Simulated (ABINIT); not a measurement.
# Na2H6Pt (Fm-3m): a self-consistent loop beyond G0W0, cycle by cycle

Aim: iterate the self-energy on Na2H6Pt (Fm-3m) and follow the gap from cycle to cycle.

Calculated with ABINIT 10.8.3; LDA and many-body steps on it, plane waves.

### 1. The starting structure

Symmetry: Fm-3m, No. 225, cubic system. The conventional cell has a = 7.259 Å, b = 7.259 Å, c = 7.259 Å, α = 90.00°, β = 90.00°, γ = 90.00°. Nearest to Na lie 12 H at 2.57 Å. Nearest to H lie 1 Pt at 1.64 Å and 4 H at 2.32 Å and 4 Na at 2.57 Å. Nearest to Pt lie 6 H at 1.64 Å. Farther neighbours are not listed.

The cell and positions are those that the Materials Project relaxed with its own functionals (PBE, PBE+U or r2SCAN), kept fixed. Spin-orbit coupling is left out unless a step names it.

### 2. Empty states on the mesh, 2×2×2 mesh, 92 bands

This step: ABINIT 10.8.3; DFT, LDA, plane waves, norm-conserving pseudopotentials.

The sums over transitions need many empty states on a uniform mesh; this step solves for them.

Contents of run.abi:

```
acell 3*1.0 Angstrom
rprim 
  0.000000000000 3.629315950000 3.629315950000
  3.629315950000 -0.000000000000 3.629315950000
  3.629315950000 3.629315950000 -0.000000000000
ntypat 3
znucl 11 1 78
natom 9
typat 1 1 2 2 2 2 2 2 3
xred 
  0.750000000000 0.750000000000 0.750000000000
  0.250000000000 0.250000000000 0.250000000000
  0.774464350000 0.774464350000 0.225535650000
  0.225535650000 0.774464350000 0.225535650000
  0.774464350000 0.225535650000 0.225535650000
  0.225535650000 0.225535650000 0.774464350000
  0.774464350000 0.225535650000 0.774464350000
  0.225535650000 0.774464350000 0.774464350000
  0.000000000000 0.000000000000 0.000000000000
pp_dirpath "pseudos"
pseudos "Na.upf, H.upf, Pt.upf"
ecut 38
ngkpt 2 2 2
nshiftk 1
shiftk 0 0 0
kptopt 1
chksymbreak 0
iscf -2
irdden 1
istwfk *1
nband 92
nbdbuf 8
tolwfr 1e-09
nstep 60
prtvol 0
indata_prefix "in"
outdata_prefix "out"
tmpdata_prefix "tmp"
```

On the command line:

```sh
$ OMP_NUM_THREADS=1 mpirun -n 4 abinit run.abi > log
```

Numbers of over 12 decimals in the logs are rounded to 6 here.

Log:

```text
.Version 10.8.3 of ABINIT. v10.8.2 released Aug 2026.

 Symmetries : space group Fm -3 m (#225); Bravais cF (face-center cubic)
[... echo of the input left out ...]
== DATASET  1 ==================================================================
-   mpi_nproc: 4, omp_nthreads: 1 (-1 if OMP is not activated)
-    --> not optimal distribution: autoparal keyword recommended in input file <--

--- !DatasetInfo
iteration_state: {dtset: 1, }
dimensions: {natom: 9, nkpt: 3, mband: 92, nsppol: 1, nspinor: 1, nspden: 1, mpw: 7239, }
cutoff_energies: {ecut:  38.0, pawecutdg:  -1.0, }
[...]
1.20624    1.24818    1.28366    1.39632    1.49036    1.49036    1.49063    1.49063
   1.49063    1.55290    1.57200    1.57200    1.57200    1.65661    1.65661    1.65661
   1.65739    1.65739    1.74009    1.74010
 prteigrs : prtvol=0 or 1, do not print more k-points.

== END DATASET(S) ==============================================================
================================================================================

 -outvars: echo values of variables after computation  --------
            nband          92
             nkpt           3
          spgroup         225
 [... the other variables as echoed above ...]

 Calculation completed.
```

It took 21 s on 4 MPI ranks of Intel Xeon Platinum 8488C (Sapphire Rapids), shared host; peak memory 0.38 GiB; 82 s of CPU time.

This step gave:

| Property | Result |
| --- | --- |
| gap | 3.341 eV |
| k of the valence top | 0.5, 0, 0 |
| k of the conduction bottom | 0.5, 0.5, 0 |
| least direct gap | 4.115 eV |
| k points computed | 3 |
| lowest point of the top converged band, above the valence top | 40.58 eV |

On this mesh the gap is 3.341 eV.

The density comes from a self-consistent run that is not shown.

### 3. Screening, 2×2×2 mesh, 84 bands, screening to 106.1 eV

The RPA dielectric matrix is built and inverted for each q.

This step: RPA screening on LDA, plane waves, norm-conserving pseudopotentials.

Changes to run.abi since step 2:

```diff
@@ -27,10 +27,11 @@
 chksymbreak 0
-iscf -2
-irdden 1
 istwfk *1
-nband 92
-nbdbuf 8
-tolwfr 1e-09
-nstep 60
-prtvol 0
+occopt 1
+irdwfk 1
+optdriver 3
+nband 84
+ecuteps 3.9
+inclvkb 2
+awtr 1
+symchi 1
 indata_prefix "in"
```

Log:

```text
.Version 10.8.3 of ABINIT. v10.8.2 released Aug 2026.

 Symmetries : space group Fm -3 m (#225); Bravais cF (face-center cubic)
[... echo of the input left out ...]
== DATASET  1 ==================================================================
-   mpi_nproc: 4, omp_nthreads: 1 (-1 if OMP is not activated)

--- !DatasetInfo
iteration_state: {dtset: 1, }
dimensions: {natom: 9, nkpt: 3, mband: 84, nsppol: 1, nspinor: 1, nspden: 1, mpw: 7239, }
cutoff_energies: {ecut:  38.0, pawecutdg:  -1.0, }
electrons: {nelect:   4.20000000E+01, charge:   0.00000000E+00, occopt:   1.00000000E+00, tsmear:   1.00000000E-02, }

 SCREENING: Calculation of the susceptibility and dielectric matrices

 Based on a program developped by R.W. Godby, V. Olevano, G. Onida, and L. Reining.
 Incorporated in ABINIT by V. Olevano, G.-M. Rignanese, and M. Torrent.
.Using double precision arithmetic ; gwpc =  8

[... cell and pseudopotentials left out ...]
--------------------------------------------------------------------------------

 ==== K-mesh for the wavefunctions ====
 Number of points in the irreducible wedge :     3
[... list of points left out ...]
 Together with 48 symmetry operations and time-reversal symmetry
 yields     8 points in the full Brillouin Zone.

 ==== Q-mesh for the screening function ====
 Number of points in the irreducible wedge :     3
[... list of points left out ...]
 Together with 48 symmetry operations and time-reversal symmetry
 yields     8 points in the full Brillouin Zone.

 setmesh: FFT mesh size selected  =    36x   36x   36
          total number of points  =        46656

 vcoul_init : cutoff-mode = AUXILIARY_FUNCTION
 q-points for optical limit:   1
     1)      0.000010    0.000020    0.000030

- screening: taking advantage of time-reversal symmetry
- Maximum band index for partially occupied states nbvw = 21
- Remaining bands to be divided among processors   nbcw = 63
- Number of bands treated by each node ~15

 Number of electrons calculated from density =   42.0000; Expected =   42.0000
 average of density, n =  0.065095
 r_s =    1.5421
 omega_plasma =   24.6110 [eV]

 calculating chi0 at frequencies [eV] :
  1    0.000000E+00    0.000000E+00
  2    0.000000E+00    2.461103E+01

--------------------------------------------------------------------------------
  q-point number  1        q = ( 0.000000, 0.000000, 0.000000) [r.l.u.]
--------------------------------------------------------------------------------
[... chi0 elements left out ...]
 For q-point:  0.000010 0.000020 0.000030
  dielectric constant =   4.1034
  dielectric constant without local fields =   5.0965

  Average fulfillment of the sum rule on Im[epsilon] for q-point    1 :     42.92  [%]
[... wings left out ...]
  q-point number  2        q = ( 0.500000, 0.000000, 0.000000) [r.l.u.]
--------------------------------------------------------------------------------
[... chi0 elements left out ...]
  Average fulfillment of the sum rule on Im[epsilon] for q-point    2 :     49.69  [%]

 [... 1 further q-points ...]
```

It took 10 s on 4 MPI ranks; peak memory 1.1 GiB; 40 s of CPU time.

This step gave:

| Item | Value |
| --- | --- |
| ε∞ with local fields, on this mesh, along the program's q direction | 4.103 |
| the same without local fields | 5.096 |
| plasma frequency | 24.61 eV |
| plane waves in the screening matrix | 259 |

Local fields lower ε∞ by 19 %. On a Γ-centred mesh this coarse the value itself is usually too large, while a short band sum pulls it down.

### 4. G0W0

The self-energy is evaluated for the states that the input lists, and the levels follow from it, in one-shot runs by the linearised quasiparticle equation.

This step: G0W0 on LDA, plane waves, norm-conserving pseudopotentials.

Changes to run.abi since step 3:

```diff
@@ -30,8 +30,19 @@
 irdwfk 1
-optdriver 3
+optdriver 4
 nband 84
+gwcalctyp 0
+ecutsigx 38
+symsigma 1
+nkptgw 3
+kptgw 
+  0.5000000000 0.0000000000 0.0000000000
+  0.5000000000 0.5000000000 0.0000000000
+  0.0000000000 0.0000000000 0.0000000000
+bdgw 
+  20 23
+  20 23
+  19 24
 ecuteps 3.9
-inclvkb 2
-awtr 1
-symchi 1
+irdscr 1
+ppmodel 1
 indata_prefix "in"
```

Log:

```text
.Version 10.8.3 of ABINIT. v10.8.2 released Aug 2026.

 Symmetries : space group Fm -3 m (#225); Bravais cF (face-center cubic)
[... echo of the input left out ...]
== DATASET  1 ==================================================================
-   mpi_nproc: 4, omp_nthreads: 1 (-1 if OMP is not activated)

--- !DatasetInfo
iteration_state: {dtset: 1, }
dimensions: {natom: 9, nkpt: 3, mband: 84, nsppol: 1, nspinor: 1, nspden: 1, mpw: 7239, }
cutoff_energies: {ecut:  38.0, pawecutdg:  -1.0, }
electrons: {nelect:   4.20000000E+01, charge:   0.00000000E+00, occopt:   1.00000000E+00, tsmear:   1.00000000E-02, }

 SIGMA: Calculation of the GW corrections

 Based on a program developped by R.W. Godby, V. Olevano, G. Onida, and L. Reining.
 Incorporated in ABINIT by V. Olevano, G.-M. Rignanese, and M. Torrent.
.Using double precision arithmetic ; gwpc =  8

[... cell and pseudopotentials left out ...]
--------------------------------------------------------------------------------

 ==== K-mesh for the wavefunctions ====
 Number of points in the irreducible wedge :     3
[... list of points left out ...]
 Together with 48 symmetry operations and time-reversal symmetry
 yields     8 points in the full Brillouin Zone.

 ==== Q-mesh for screening function ====
 Number of points in the irreducible wedge :     3
[... list of points left out ...]
 Together with 48 symmetry operations and time-reversal symmetry
 yields     8 points in the full Brillouin Zone.

 vcoul_init : cutoff-mode = AUXILIARY_FUNCTION
 q-points for optical limit:   1
     1)      0.000010    0.000020    0.000030
 setmesh: FFT mesh size selected  =    54x   54x   54
          total number of points  =       157464

 Number of electrons calculated from density =   42.0000; Expected =   42.0000
 average of density, n =  0.065095
 r_s =    1.5421
 omega_plasma =   24.6110 [eV]

 === KS Band Gaps ===
  >>>> For spin  1
   Minimum direct gap =   4.1149 [eV], located at k-point      :   0.5000  0.5000  0.0000
   Fundamental gap    =   3.3410 [eV], Top of valence bands at :   0.5000  0.0000  0.0000
                                       Bottom of conduction at :   0.5000  0.5000  0.0000
 SIGMA fundamental parameters:
 PLASMON POLE MODEL  1
 number of plane-waves for SigmaX                 7239
 number of plane-waves for SigmaC and W            259
 number of plane-waves for wavefunctions          7239
 number of bands                                    84
 number of independent spin polarizations            1
 number of spinorial components                      1
 number of k-points in IBZ                           3
 number of q-points in IBZ                           3
 number of symmetry operations                      48
 number of k-points in BZ                            8
 number of q-points in BZ                            8
 number of frequencies for dSigma/dE                 9
 frequency step for dSigma/dE [eV]                0.25
 number of omega for Sigma on real axis              0
 max omega for Sigma on real axis  [eV]           0.00
 zcut for avoiding poles [eV]                     0.10

 EPSILON^-1 parameters (SCR file):
 dimension of the eps^-1 matrix on file            259
 dimension of the eps^-1 matrix used               259
 number of plane-waves for wavefunctions          7239
 number of bands                                    84
 number of q-points in IBZ                           3
 number of frequencies                               2
 number of real frequencies                          1
 number of imag frequencies                          1

 matrix elements of self-energy operator (all in [eV])

 Perturbative Calculation

--- !SelfEnergy_ee
iteration_state: {dtset: 1, }
kpoint     : [   0.500,    0.000,    0.000, ]
spin       : 1
KS_gap     :    5.659
QP_gap     :    8.045
Delta_QP_KS:    2.386
data: !SigmaeeData |
     Band     E0 <VxcDFT>   SigX SigC(E0)      Z dSigC/dE  Sig(E)    E-E0       E
       20   0.268 -12.043 -14.985   2.054   0.817  -0.225 -12.768  -0.725  -0.457
       21   0.268 -12.043 -14.985   2.054   0.817  -0.225 -12.768  -0.725  -0.457
       22   5.927 -13.071  -8.494  -2.577   0.830  -0.205 -11.411   1.660   7.587
       23   5.927 -13.071  -8.494  -2.577   0.830  -0.205 -11.411   1.660   7.587

--- !SelfEnergy_ee
iteration_state: {dtset: 1, }
kpoint     : [   0.500,    0.500,    0.000, ]
spin       : 1
KS_gap     :    4.115
QP_gap     :    6.394
Delta_QP_KS:    2.279
data: !SigmaeeData |
     Band     E0 <VxcDFT>   SigX SigC(E0)      Z dSigC/dE  Sig(E)    E-E0       E
       20  -0.506 -11.507 -14.575   2.081   0.815  -0.227 -12.312  -0.805  -1.311
       21  -0.506 -11.507 -14.575   2.081   0.815  -0.227 -12.312  -0.805  -1.311
[...]
--- !SelfEnergy_ee
iteration_state: {dtset: 1, }
kpoint     : [   0.000,    0.000,    0.000, ]
spin       : 1
KS_gap     :    5.839
QP_gap     :    8.086
Delta_QP_KS:    2.247
data: !SigmaeeData |
     Band     E0 <VxcDFT>   SigX SigC(E0)      Z dSigC/dE  Sig(E)    E-E0       E
[...]
22   5.910  -9.452  -4.524  -3.163   0.845  -0.184  -7.961   1.490   7.401
       23   7.578 -14.647  -9.643  -2.716   0.820  -0.219 -12.770   1.877   9.455
       24   7.578 -14.647  -9.643  -2.716   0.820  -0.219 -12.770   1.877   9.455

 New Fermi energy :        8.498530E-02 Ha ,    2.312568E+00 eV

 === QP Band Gaps ===
  >>>> For spin  1
   Minimum direct gap =   6.3936 [eV], located at k-point      :   0.5000  0.5000  0.0000
   Fundamental gap    =   5.5401 [eV], Top of valence bands at :   0.5000  0.0000  0.0000
                                       Bottom of conduction at :   0.5000  0.5000  0.0000

== END DATASET(S) ==============================================================
================================================================================

 -outvars: echo values of variables after computation  --------
           etotal      0.0000000000E+00
            nband          84
             nkpt           3
          spgroup         225
 [... the other variables as echoed above ...]

 Calculation completed.
```

Run time: 7.2 s. Hardware: 4 MPI ranks; peak memory 0.91 GiB.

This step gave:

```
G0W0 gap on the points computed              : 5.54 eV
starting gap on the mesh                     : 3.341 eV
k of the valence top                         : 0.5, 0, 0
k of the conduction bottom                   : 0.5, 0.5, 0
Z at the valence top                         : 0.817
Z at the conduction bottom                   : 0.837
least direct G0W0 gap on the computed points : 6.394 eV
```

The gap on the mesh goes from 3.34 eV to 5.54 eV, a correction of +2.20 eV.

### 5. evGW0, cycle 1

This step: evGW0 on LDA, plane waves, norm-conserving pseudopotentials.

Changes to run.abi since step 4:

```diff
@@ -32,3 +32,3 @@
 nband 84
-gwcalctyp 0
+gwcalctyp 10
 ecutsigx 38
@@ -37,9 +37,9 @@
 kptgw 
+  0.0000000000 0.0000000000 0.0000000000
   0.5000000000 0.0000000000 0.0000000000
   0.5000000000 0.5000000000 0.0000000000
-  0.0000000000 0.0000000000 0.0000000000
 bdgw 
-  20 23
-  20 23
-  19 24
+  13 27
+  13 27
+  13 27
 ecuteps 3.9
```

Log:

```text
.Version 10.8.3 of ABINIT. v10.8.2 released Aug 2026.

 Symmetries : space group Fm -3 m (#225); Bravais cF (face-center cubic)
[... echo of the input left out ...]
== DATASET  1 ==================================================================
-   mpi_nproc: 4, omp_nthreads: 1 (-1 if OMP is not activated)

--- !DatasetInfo
iteration_state: {dtset: 1, }
dimensions: {natom: 9, nkpt: 3, mband: 84, nsppol: 1, nspinor: 1, nspden: 1, mpw: 7239, }
cutoff_energies: {ecut:  38.0, pawecutdg:  -1.0, }
electrons: {nelect:   4.20000000E+01, charge:   0.00000000E+00, occopt:   1.00000000E+00, tsmear:   1.00000000E-02, }

 SIGMA: Calculation of the GW corrections

 Based on a program developped by R.W. Godby, V. Olevano, G. Onida, and L. Reining.
 Incorporated in ABINIT by V. Olevano, G.-M. Rignanese, and M. Torrent.
.Using double precision arithmetic ; gwpc =  8

[... cell and pseudopotentials left out ...]
--------------------------------------------------------------------------------

 ==== K-mesh for the wavefunctions ====
 Number of points in the irreducible wedge :     3
[... list of points left out ...]
 Together with 48 symmetry operations and time-reversal symmetry
 yields     8 points in the full Brillouin Zone.

 ==== Q-mesh for screening function ====
 Number of points in the irreducible wedge :     3
[... list of points left out ...]
 Together with 48 symmetry operations and time-reversal symmetry
 yields     8 points in the full Brillouin Zone.

 vcoul_init : cutoff-mode = AUXILIARY_FUNCTION
 q-points for optical limit:   1
     1)      0.000010    0.000020    0.000030
 setmesh: FFT mesh size selected  =    54x   54x   54
          total number of points  =       157464

 Number of electrons calculated from density =   42.0000; Expected =   42.0000
[...]
--- !SelfEnergy_ee
iteration_state: {dtset: 1, }
kpoint     : [   0.500,    0.000,    0.000, ]
spin       : 1
KS_gap     :    5.659
QP_gap     :    8.045
Delta_QP_KS:    2.386
data: !SigmaeeData |
     Band     E_DFT   <VxcDFT>   E(N-1)  <Hhartree>   SigX  SigC[E(N-1)]    Z     dSigC/dE  Sig[E(N)]  DeltaE  E(N)_pert E(N)_diago
[...]
--- !SelfEnergy_ee
iteration_state: {dtset: 1, }
kpoint     : [   0.500,    0.500,    0.000, ]
spin       : 1
KS_gap     :    4.115
QP_gap     :    6.394
Delta_QP_KS:    2.279
data: !SigmaeeData |
     Band     E_DFT   <VxcDFT>   E(N-1)  <Hhartree>   SigX  SigC[E(N-1)]    Z     dSigC/dE  Sig[E(N)]  DeltaE  E(N)_pert E(N)_diago
[...]
26    10.709    -9.385    10.709    20.095    -4.114    -3.500     0.833    -0.200    -7.909     1.476    12.185    12.481
       27    10.709    -9.385    10.709    20.095    -4.114    -3.500     0.833    -0.200    -7.909     1.476    12.185    12.481

 New Fermi energy :        8.727153E-02 Ha ,    2.374779E+00 eV

 === QP Band Gaps ===
  >>>> For spin  1
   Minimum direct gap =   6.5814 [eV], located at k-point      :   0.5000  0.5000  0.0000
   Fundamental gap    =   5.9905 [eV], Top of valence bands at :   0.5000  0.0000  0.0000
                                       Bottom of conduction at :   0.5000  0.5000  0.0000

 writing QP data on file : out_QPS

 Convergence of QP corrections
 >>>>> For spin  1 <<<<<
.  kptgw no:  1; Maximum DeltaE = (   0.000   0.000) for band index: 12
.  kptgw no:  2; Maximum DeltaE = (   1.516  -0.000) for band index: 11
.  kptgw no:  3; Maximum DeltaE = (   1.402   0.000) for band index: 12

== END DATASET(S) ==============================================================
================================================================================

 -outvars: echo values of variables after computation  --------
           etotal      0.0000000000E+00
            nband          84
             nkpt           3
          spgroup         225
 [... the other variables as echoed above ...]

 Calculation completed.
```

Run time: 17 s. Hardware: 4 MPI ranks; peak memory 1.2 GiB; 66 s of CPU time.

Numbers from this step:

```yaml
quasiparticle_gap_on_the_points_computed: 5.99 eV
gap_of_the_density_functional_on_the_mesh: 3.341 eV
k_of_the_valence_top: 0.5, 0, 0
k_of_the_conduction_bottom: 0.5, 0.5, 0
z_at_the_valence_top: 0.817
z_at_the_conduction_bottom: 0.837
least_direct_quasiparticle_gap_on_the_computed_points: 6.581 eV
```

Against G0W0 in ABINIT (2×2×2 mesh, 84 bands, screening to 106.1 eV, Godby-Needs plasmon pole), the gap moves by +0.450 eV. This first cycle still uses the starting levels; it takes the full correction, at all points of the mesh, and its linearised value is 5.540 eV.

(Continued in part 2 of 3.)

[Paths, hosts, dates, memory and timing lines, banners, echoed tables and standing remarks are left out of the program output.]

[Logs are printed without paths, hosts, clocks, repeated set-up lines and the standing remarks that a program may print on its own settings, such as how far it seeks lower states.]

[Runs of the session that timed out or met a known fault of the program may be left out.]

[Hosts, paths, dates, database ids (printed as entryN), source tags and the programs' standing remarks are cut or masked in the printed files.]

[G0W0 gaps are taken among the corrected bands and points alone; a level outside them can change the order at an edge.]

[Where the unnamed code stands beside ABINIT at settings called matched, ABINIT's density can come from a denser mesh and the files from another edition; pairs whose starting gaps differed by over 0.03 eV were left out, so agreement reads better than it is.]
